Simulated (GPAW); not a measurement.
# Alpha-Ga2S3 ferroelectric layer monolayer: simulated STM images

Aim: Tersoff-Hamann images of alpha-Ga2S3 ferroelectric layer monolayer at several biases.

Main program and level: GPAW 26.7.0; GPAW, PAW setups; layer in a repeated cell with vacuum, relaxation of atoms and in-plane cell, in the first sound run; inputs show where later runs differ.

## Step 1: The structure

The cell holds 5 atoms: 3 S and 2 Ga. Cell: a = 3.650 Å, b = 3.650 Å, c = 20.204 Å, α = 90.0°, β = 90.0°, γ = 120.0°. Vacuum lies along c.

## Step 2: Relaxing the atoms

The atoms are relaxed first, since the surface dipole, and with it the work function, follows the positions of the outer layers.

The input, run.py:

```python
import json
import numpy as np
from ase import Atoms
from ase.filters import FrechetCellFilter
from ase.optimize import BFGS
from gpaw import GPAW, PW

slab = Atoms(
    ['S', 'Ga', 'S', 'Ga', 'S'],
    positions=[
        [0.00000, 0.00000, 7.00000],
        [-0.00000, 2.10733, 8.12750],
        [-0.00000, 2.10733, 10.39750],
        [1.82500, 1.05366, 11.95429],
        [0.00000, 0.00000, 13.20429]],
    cell=[[3.65, 0.0, 0.0], [-1.825, 3.16099, 0.0], [0.0, 0.0, 20.2043]],
    pbc=[True, True, True])

slab.calc = GPAW(mode=PW(600), xc='PBE', kpts={'size': (9, 9, 1), 'gamma': True},
                 occupations={'name': 'fermi-dirac', 'width': 0.05}, nbands='200%',
                 convergence={'density': 1e-05}, maxiter=200,
                 symmetry={'tolerance': 1e-3}, txt='slab.txt')
result = {}
# The in-plane cell is free; stress needs a cell that repeats along all three vectors
path = []
opt = BFGS(FrechetCellFilter(slab, mask=[1, 1, 0, 0, 0, 1]), maxstep=0.2)
opt.attach(lambda: path.append((slab.get_potential_energy(), slab.positions.tolist(), slab.get_forces().tolist())))
result['relaxed'] = bool(opt.run(fmax=0.02, steps=45))
result['path'] = path
result['cell'] = slab.cell.tolist()
print('in-plane lattice', slab.cell.cellpar().round(4)[[0, 1, 5]])
energy = slab.get_potential_energy()
fermi = slab.calc.get_fermi_level()
v = slab.calc.get_electrostatic_potential().mean((0, 1)) - fermi
n = slab.calc.get_pseudo_density().mean((0, 1))
L = slab.cell[2, 2]
z = np.arange(len(v)) * L / len(v)
low, high = slab.positions[:, 2].min(), slab.positions[:, 2].max()
below, above = np.interp([low - 4.8, high + 4.8], z, v)
slopes = [np.interp(x, z, np.gradient(v, z)) for x in (low - 4.8, high + 4.8)]
eps = np.array([[slab.calc.get_eigenvalues(k, s) for k in range(len(slab.calc.get_ibz_k_points()))]
                for s in range(slab.calc.get_number_of_spins())]) - fermi
top, bottom = eps[eps < 0].max(), eps[eps > 0].min()
dipole = slab.get_dipole_moment()[2]
print(f'energy {energy:.4f} eV, Fermi level {fermi:.4f} eV, dipole {dipole:.5f} e A')
print(f'potential 4.8 A off the faces, from the Fermi level: lower {below:.4f} eV, upper {above:.4f} eV')
print(f'slope of the potential there: lower {slopes[0]:.5f}, upper {slopes[1]:.5f} eV/A')
print(f'nearest levels on the mesh: {top:.4f} and {bottom:.4f} eV')
print('magnetic moment', round(slab.get_magnetic_moment(), 3))
result.update(energy=energy, fermi=fermi, dipole=dipole, below=below, above=above, slopes=slopes, edges=[top, bottom],
              z=z.tolist(), v=v.tolist(), n=n.tolist(), positions=slab.positions.tolist(),
              forces=slab.get_forces(apply_constraint=False).tolist(), moments=slab.get_magnetic_moments().tolist())
json.dump(result, open('result.json', 'w'))
```

Command:

```
> OMP_NUM_THREADS=1 OPENBLAS_NUM_THREADS=1 python run.py
```

What it wrote:

```text
Step          Energy          fmax
BFGS:    0      -21.048632        0.887251
BFGS:    1      -21.067332        0.718992
BFGS:    2      -21.097750        0.286662
BFGS:    3      -21.100322        0.280227
BFGS:    4      -21.112863        0.251181
BFGS:    5      -21.114676        0.186655
BFGS:    6      -21.116921        0.066932
BFGS:    7      -21.117085        0.063106
BFGS:    8      -21.118258        0.040212
BFGS:    9      -21.118336        0.020461
BFGS:   10      -21.118349        0.009851
in-plane lattice [  3.6544   3.6544 120.    ]
energy -21.1183 eV, Fermi level -0.6933 eV, dipole -0.14985 e A
potential 4.8 A off the faces, from the Fermi level: lower 5.0243 eV, upper 5.5587 eV
slope of the potential there: lower -0.11578, upper -0.11584 eV/A
nearest levels on the mesh: -0.8808 and 0.7598 eV
magnetic moment 0.0
```

It took 3.1 min on 1 thread of AMD EPYC 9B45 (Zen 5), shared host; peak memory 0.41 GiB.

Numbers from this step:

| Property | Result |
| --- | --- |
| dipole along the normal | -0.1499 e·Å |
| levels nearest the Fermi level on the mesh | -0.8808, 0.7598 eV from the Fermi level |

Table of electrostatic potential energy of an electron (without an applied field's), less the Fermi level, planar mean by z:

z (Å), electrostatic potential energy of an electron (without an applied field's), less the Fermi level, planar mean (eV) and a bar from the least value:
```
      0.0        5.3 #############################
      0.5        5.2 #############################
      1.0        5.2 #############################
      1.5        5.1 #############################
      2.0        5.1 #############################
      2.5        5.0 #############################
      3.0        4.9 #############################
      3.5        4.9 #############################
      4.0        4.8 #############################
      4.5        4.8 ############################
      5.0        4.7 ############################
      5.5        4.4 ############################
      6.0        3.3 ##########################
      6.5       -1.6 ###################
      7.0      -14.4 
      7.5      -10.6 ######
      8.0      -11.0 #####
      8.5       -7.1 ###########
      9.0        0.1 ######################
      9.5        1.7 ########################
     10.0       -4.6 ###############
     10.5      -12.1 ###
     11.0       -3.0 #################
     11.5       -5.2 ##############
     12.0       -9.8 #######
     12.5       -6.9 ###########
     13.0      -13.5 #
     13.5       -4.1 ###############
     14.0        3.6 ###########################
     14.5        5.4 #############################
     15.0        5.8 ##############################
     15.5        5.8 ##############################
     16.0        5.8 ##############################
     16.5        5.7 ##############################
     17.0        5.7 ##############################
     17.5        5.6 ##############################
     18.0        5.5 ##############################
     18.5        5.5 ##############################
     19.0        5.4 #############################
     19.5        5.4 #############################
     20.0        5.3 #############################
```

Table of pseudo valence density, planar mean by z:

```
z (Å)  pseudo valence density, planar mean (e/Å³)
  3.5                                      2.9e-5
  4.0                                      1.4e-4
  4.5                                      6.6e-4
  5.0                                     0.00319
  5.5                                      0.0155
  6.0                                      0.0730
  6.5                                       0.247
  7.0                                       0.331
  7.5                                       0.434
  8.0                                       0.158
  8.5                                       0.119
  9.0                                       0.131
  9.5                                       0.168
 10.0                                       0.309
 10.5                                       0.333
 11.0                                       0.323
 11.5                                       0.199
 12.0                                      0.0847
 12.5                                       0.392
 13.0                                       0.353
 13.5                                       0.309
 14.0                                       0.121
 14.5                                      0.0275
 15.0                                     0.00578
 15.5                                     0.00123
 16.0                                      2.7e-4
 16.5                                      5.9e-5
 17.0                                      1.3e-5
```

The relaxation lowered the energy of the cell by 0.0697 eV (energies extrapolated to zero smearing; the optimiser's log prints free energies). The largest force left on a free atom is 0.0099 eV/Å.

## Step 3: The slab's potential

With the geometry fixed, the planar mean of the potential gives the vacuum level on each side.

This step: GPAW, PAW setups; slab in vacuum (GPAW 26.7.0).

The cell differs from the one that the last finished run ended in (c 20.204 → 19.990 Å).

The input, run.py:

```python
import json
import numpy as np
from ase import Atoms
from ase.dft.stm import STM
from gpaw import GPAW, PW

slab = Atoms(
    ['S', 'Ga', 'S', 'Ga', 'S'],
    positions=[
        [0.00000, -0.00000, 7.00000],
        [-0.00000, 2.10989, 8.06498],
        [0.00000, 2.10989, 10.30453],
        [1.82722, 1.05494, 11.83906],
        [0.00000, 0.00000, 12.98972]],
    cell=[[3.65444, -0.0, 0.0], [-1.82722, 3.16484, 0.0], [0.0, 0.0, 19.9897]],
    pbc=[True, True, False])

slab.calc = GPAW(mode=PW(400), xc='PBE', kpts={'size': (9, 9, 1), 'gamma': True},
                 occupations={'name': 'fermi-dirac', 'width': 0.05}, nbands='200%',
                 convergence={'density': 1e-05}, maxiter=200,
                 poissonsolver={'dipolelayer': 'xy'},
                 symmetry={'tolerance': 1e-3}, txt='slab.txt')
result = {}
energy = slab.get_potential_energy()
fermi = slab.calc.get_fermi_level()
v = slab.calc.get_electrostatic_potential().mean((0, 1)) - fermi
n = slab.calc.get_pseudo_density().mean((0, 1))
L = slab.cell[2, 2]
z = np.arange(len(v)) * L / len(v)
low, high = slab.positions[:, 2].min(), slab.positions[:, 2].max()
below, above = np.interp([low - 4.8, high + 4.8], z, v)
slopes = [np.interp(x, z, np.gradient(v, z)) for x in (low - 4.8, high + 4.8)]
eps = np.array([[slab.calc.get_eigenvalues(k, s) for k in range(len(slab.calc.get_ibz_k_points()))]
                for s in range(slab.calc.get_number_of_spins())]) - fermi
top, bottom = eps[eps < 0].max(), eps[eps > 0].min()
dipole = slab.get_dipole_moment()[2]
print(f'energy {energy:.4f} eV, Fermi level {fermi:.4f} eV, dipole {dipole:.5f} e A')
print(f'potential 4.8 A off the faces, from the Fermi level: lower {below:.4f} eV, upper {above:.4f} eV')
print(f'slope of the potential there: lower {slopes[0]:.5f}, upper {slopes[1]:.5f} eV/A')
print(f'nearest levels on the mesh: {top:.4f} and {bottom:.4f} eV')
print('magnetic moment', round(slab.get_magnetic_moment(), 3))
result.update(energy=energy, fermi=fermi, dipole=dipole, below=below, above=above, slopes=slopes, edges=[top, bottom],
              z=z.tolist(), v=v.tolist(), n=n.tolist(), positions=slab.positions.tolist(),
              forces=slab.get_forces(apply_constraint=False).tolist(), moments=slab.get_magnetic_moments().tolist())

# Images need the states of the whole zone, up to time reversal
slab.calc = slab.calc.fixed_density(symmetry={'point_group': False}, txt='states.txt', nbands='290%',
                                    convergence={'bands': 'CBM+1.8'})
stm = STM(slab)
result['stm'] = []
for bias in [-2.0, -1.0, 1.5]:
    height = high + 3.5
    current = stm.get_averaged_current(bias, height)
    x, y, h = stm.scan(bias, current)
    i, f = divmod(height / L * stm.ldos.shape[2], 1)
    I = abs((1 - f) * stm.ldos[:, :, int(i)] + f * stm.ldos[:, :, int(i) + 1])
    print(f'bias {bias} V: mean current at 3.5 A {current:.4e}, corrugation {np.ptp(h):.4f} A')
    result['stm'].append(dict(bias=bias, current=current, h=(h - high).tolist(), I=I.tolist()))
json.dump(result, open('result.json', 'w'))
```

What it wrote:

```text
energy -21.0796 eV, Fermi level -0.6464 eV, dipole -0.09425 e A
potential 4.8 A off the faces, from the Fermi level: lower 4.5581 eV, upper 6.0290 eV
slope of the potential there: lower -0.00003, upper -0.00007 eV/A
nearest levels on the mesh: -0.8633 and 0.7419 eV
magnetic moment 0.0
bias -2.0 V: mean current at 3.5 A 1.7604e-05, corrugation 0.3246 A
bias -1.0 V: mean current at 3.5 A 1.4572e-08, corrugation 16.6180 A
bias 1.5 V: mean current at 3.5 A 4.0339e-06, corrugation 0.2180 A
```

The job ended after 38 s (1 thread; peak memory 0.36 GiB).

Numbers from this step:

```
dipole along the normal                    : -0.09425 e·Å
levels nearest the Fermi level on the mesh : -0.8633, 0.7419 eV from the Fermi level
upper work function                        : 6.029 eV
lower work function                        : 4.558 eV
corrugation -2                             : 0.3246 Å
corrugation 1.5                            : 0.2180 Å
upper ionisation energy                    : 6.892 eV
```

Electrostatic potential energy of an electron (without an applied field's), less the Fermi level, planar mean against z:

z (Å), electrostatic potential energy of an electron (without an applied field's), less the Fermi level, planar mean (eV) and a bar from the least value:
```
      0.0        5.3 #############################
      0.5        4.6 ############################
      1.0        4.6 ############################
      1.5        4.6 ############################
      2.0        4.6 ############################
      2.5        4.6 ############################
      3.0        4.6 ############################
      3.5        4.6 ############################
      4.0        4.6 ############################
      4.5        4.5 ############################
      5.0        4.5 ############################
      5.5        4.2 ###########################
      6.0        2.7 #########################
      6.5       -3.6 #################
      7.0      -15.5 
      7.5       -9.8 ########
      8.0      -11.2 ######
      8.5       -5.4 ##############
      9.0        0.8 #######################
      9.5        1.3 #######################
     10.0       -7.0 ############
     10.5      -10.3 #######
     11.0       -2.5 ##################
     11.5       -6.6 ############
     12.0       -9.4 #########
     12.5       -7.3 ###########
     13.0      -13.7 ###
     13.5       -1.8 ###################
     14.0        4.3 ############################
     14.5        5.7 #############################
     15.0        6.0 ##############################
     15.5        6.0 ##############################
     16.0        6.0 ##############################
     16.5        6.0 ##############################
     17.0        6.0 ##############################
     17.5        6.0 ##############################
     18.0        6.0 ##############################
     18.5        6.0 ##############################
     19.0        6.0 ##############################
     19.5        6.0 ##############################
```

The pseudo valence density, planar mean oscillates, so the rows of the table below give means over windows of 1 Å about each position, cut where the curve ends. Its maxima inside the range that stand out by 2 % of the span (Å: e/Å³): 7.3: 0.434, 8.5: 0.150, 10.0: 0.328, 10.6: 0.375, 12.5: 0.421. Its minima: 8.1: 0.0533, 9.0: 0.126, 10.2: 0.316, 11.9: 0.0637.

Table of pseudo valence density, planar mean by z; means over each step:

z (Å), pseudo valence density, planar mean (e/Å³) and a bar:
```
        3      0.000 
        4      0.000 
        5      0.007 #
        6      0.119 ##########
        7      0.363 ##############################
        8      0.181 ###############
        9      0.144 ############
       10      0.295 ########################
       11      0.289 ########################
       12      0.201 #################
       13      0.352 #############################
       14      0.115 #########
       15      0.007 #
       16      0.000 
       17      0.000
```

Tip height over the top atom over a1 and a2. Sample bias -2 V, constant current at the mean current 3.5 Å over the top atom.

Values in Å, 12 rows by 16 columns, each cell a mean:
```
3.66 3.65 3.62 3.58 3.53 3.47 3.42 3.40 3.41 3.44 3.48 3.55 3.60 3.63 3.65 3.66
3.64 3.62 3.58 3.53 3.47 3.43 3.39 3.39 3.41 3.45 3.50 3.56 3.60 3.63 3.64 3.65
3.58 3.55 3.50 3.45 3.41 3.37 3.36 3.37 3.41 3.45 3.50 3.55 3.58 3.60 3.61 3.60
3.51 3.47 3.44 3.40 3.37 3.35 3.35 3.37 3.41 3.44 3.48 3.52 3.54 3.55 3.55 3.54
3.43 3.41 3.39 3.37 3.36 3.36 3.37 3.38 3.41 3.43 3.44 3.46 3.47 3.47 3.47 3.45
3.41 3.40 3.40 3.39 3.39 3.39 3.40 3.40 3.40 3.41 3.41 3.42 3.42 3.42 3.42 3.41
3.43 3.44 3.45 3.46 3.45 3.44 3.43 3.42 3.40 3.39 3.38 3.37 3.37 3.38 3.40 3.41
3.48 3.50 3.52 3.52 3.51 3.49 3.46 3.43 3.40 3.38 3.36 3.36 3.37 3.39 3.42 3.45
3.57 3.59 3.59 3.59 3.57 3.54 3.49 3.45 3.40 3.37 3.36 3.37 3.40 3.44 3.49 3.53
3.62 3.63 3.63 3.62 3.59 3.55 3.50 3.45 3.40 3.38 3.39 3.41 3.45 3.51 3.56 3.60
3.66 3.66 3.65 3.63 3.60 3.55 3.49 3.44 3.40 3.40 3.42 3.46 3.52 3.58 3.62 3.64
3.67 3.66 3.65 3.62 3.58 3.52 3.46 3.42 3.40 3.42 3.45 3.51 3.57 3.61 3.64 3.66
```
Columns: a1 from 0 to 0.944; rows upwards: a2 from 0 to 0.944.

Local density of states summed over the bias window over a1 and a2. Sample bias -2 V, constant height 3.5 Å over the top atom.

Values in units of 1e-5 arbitrary, 12 rows by 16 columns, each cell a mean:
```
3.0 2.8 2.6 2.2 1.9 1.6 1.4 1.3 1.3 1.5 1.7 2.0 2.3 2.6 2.9 3.0
2.7 2.5 2.2 1.9 1.7 1.4 1.3 1.3 1.3 1.5 1.8 2.1 2.4 2.6 2.8 2.8
2.2 2.0 1.8 1.6 1.4 1.2 1.2 1.2 1.4 1.5 1.8 2.0 2.2 2.3 2.4 2.4
1.8 1.6 1.5 1.3 1.2 1.1 1.1 1.2 1.3 1.5 1.7 1.8 2.0 2.0 2.0 2.0
1.5 1.4 1.3 1.2 1.2 1.2 1.2 1.3 1.3 1.4 1.5 1.6 1.6 1.6 1.6 1.6
1.3 1.3 1.3 1.3 1.3 1.3 1.3 1.3 1.3 1.4 1.4 1.4 1.4 1.4 1.4 1.4
1.4 1.5 1.5 1.6 1.6 1.5 1.5 1.4 1.3 1.3 1.2 1.2 1.2 1.2 1.3 1.4
1.7 1.8 1.8 1.9 1.8 1.7 1.6 1.5 1.3 1.2 1.2 1.1 1.2 1.3 1.4 1.5
2.1 2.3 2.3 2.3 2.1 1.9 1.7 1.5 1.3 1.2 1.2 1.2 1.3 1.5 1.7 1.9
2.5 2.6 2.6 2.5 2.3 2.0 1.8 1.5 1.3 1.3 1.3 1.4 1.6 1.8 2.1 2.3
3.0 3.0 2.9 2.6 2.3 2.0 1.7 1.5 1.3 1.3 1.4 1.6 1.9 2.2 2.5 2.8
3.1 3.0 2.8 2.5 2.2 1.9 1.6 1.4 1.3 1.4 1.6 1.8 2.1 2.5 2.8 3.0
```
Columns: a1 from 0 to 0.944; rows upwards: a2 from 0 to 0.944.

(Continued in part 2 of 2.)

[Logs are printed without paths, hosts, clocks, repeated set-up lines and the standing remarks that a program may print on its own settings, such as how far it seeks lower states.]

[Hosts, paths, dates, database ids (printed as entryN), source tags and the programs' standing remarks are cut or masked in the printed files.]
